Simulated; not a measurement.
MoS2 (2H monolayer), computed twice by G0W0.

The cell holds 3 atoms: 1 Mo and 2 S. Its edges and angles: a = 3.117 Å, b = 3.117 Å, c = 29.500 Å, α = 90.0°, β = 90.0°, γ = 120.0°. Vacuum lies along c.

```xyz
3
Lattice="3.1167 0.0000 0.0000 -1.5583 2.6991 0.0000 0.0000 0.0000 29.5000" Properties=species:S:1:pos:R:3
Mo    0.0000    1.7994   14.7500
S     1.5583    0.8997   16.3143
S     1.5583    0.8997   13.1857
```

The structure was relaxed with PBEsol-D3(BJ). The runs that relaxed it are not among those shown. PAW set soft_2, made with PBE.

The first (start PBEsol, 9×9×1 mesh, 481 empty bands, screening to 90 eV; 1 × NVIDIA H100 80GB HBM3 (shared by 6 runs) with 3 threads of AMD EPYC 7R13 (Zen 3), shared host) gave, on its mesh: starting gap 1.90 eV, G0W0 gap 2.65 eV, mean of 1 + 4πα/V (set by the cell height) 2.93, 60 s.

The second gave: starting gap 1.90 eV, G0W0 gap 2.62 eV, mean of 1 + 4πα/V (set by the cell height) 2.97, 19 s.

Question: What was changed in the input? Choose among start, files, mesh, bands and cutoff, frequency model or another key.

Changed: empty bands from 481 to 199 and screening cutoff (eV) from 90.0 to 50. The starting gap stayed, which rules out the functional and points to the GW step. Other changes could give like numbers; this is the one that was made.

Limits: not at the basis limit; coarse mesh for a sheet; no spin-orbit coupling.

[Paths, hosts, dates, memory and timing lines, banners, echoed tables and standing remarks are left out of the program output.]

[Logs are printed without paths, hosts, clocks, repeated set-up lines and the standing remarks that a program may print on its own settings, such as how far it seeks lower states.]

[Runs of the session that timed out or met a known fault of the program may be left out.]

[Cells called generated may have been cut or substituted from an entry of the Crystallography Open Database or the Materials Project.]

[Hosts, paths, dates, database ids (printed as entryN), source tags and the programs' standing remarks are cut or masked in the printed files.]
